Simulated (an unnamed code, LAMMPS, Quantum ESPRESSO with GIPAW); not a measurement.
# Si6Al2Ca2O11N4: predicting 43Ca and 27Al parameters site by site

The model is a silicon aluminium oxynitride glass of 25 atoms, Si6Al2Ca2O11N4, relaxed by DFT.

```tsv
atom	surroundings	further	mean bond (Å)	bridge angle (°)
Al7	Al[4]	O4; next 1 Al, 4 Si (an anion bridges three)	1.801	129
Al8	Al[4]	NO3; next 1 Al, 4 Si (an anion bridges three)	1.803	141
Ca9	Ca[5]	O5	2.509	-
Ca10	Ca[6]	N2O4	2.496	-
```

**Question.** What NMR parameters does DFT with PBE give for these sites (GIPAW shieldings, PAW field gradients)?

σ_iso holds no macroscopic shape term. C_Q is for 43Ca and 27Al.

```tsv
atom	σ_iso (ppm)	span (ppm)	C_Q (MHz)	η_Q
Al7	496.8	45.4	8.86	0.09
Al8	488.2	37.9	6.65	0.23
Ca9	1107	74	2.76	0.77
Ca10	1042	83	-3.65	0.61
```

A cell this small, quenched at 20 K/ps, samples local units but gives no reliable shares of them. Strain and the lack of motion tend to raise the couplings of tetrahedral and modifier sites above measured ones. In tests on four oxide crystals this set-up gave field gradients 4 to 9 % above those of a second PAW code at oxygen, and 6 % below at Al in corundum. The k mesh (2×2×2, shifted) is coarse and was not converged for this cell.

Simulated data, not a measurement (program: the unnamed code and Quantum ESPRESSO with GIPAW).

Wall times in the study that this comes from, which may hold more runs than are used here (PBE, Ca2Al2Si6N4O11, 25 atoms, k-mesh 2×2×2), on shared hosts:

| program | run | cutoff | hardware | wall time |
| --- | --- | --- | --- | --- |
| unnamed code | SCF and fields at the nuclei | 420 eV | 4 threads of Arm Neoverse V2 | 6.6 s |

Each time is that of one step. Some steps read the files of earlier runs, which need not all be listed here.

[Logs are printed without paths, hosts, clocks, repeated set-up lines and the standing remarks that a program may print on its own settings, such as how far it seeks lower states.]

[Hosts, paths, dates, database ids (printed as entryN), source tags and the programs' standing remarks are cut or masked in the printed files.]

[Where a shifted k mesh is named, it is that of the shielding runs; field gradients and relaxations by the unnamed code can have run on the unshifted mesh.]

[This study's Quantum ESPRESSO runs used a patched development version (8.0dev).]
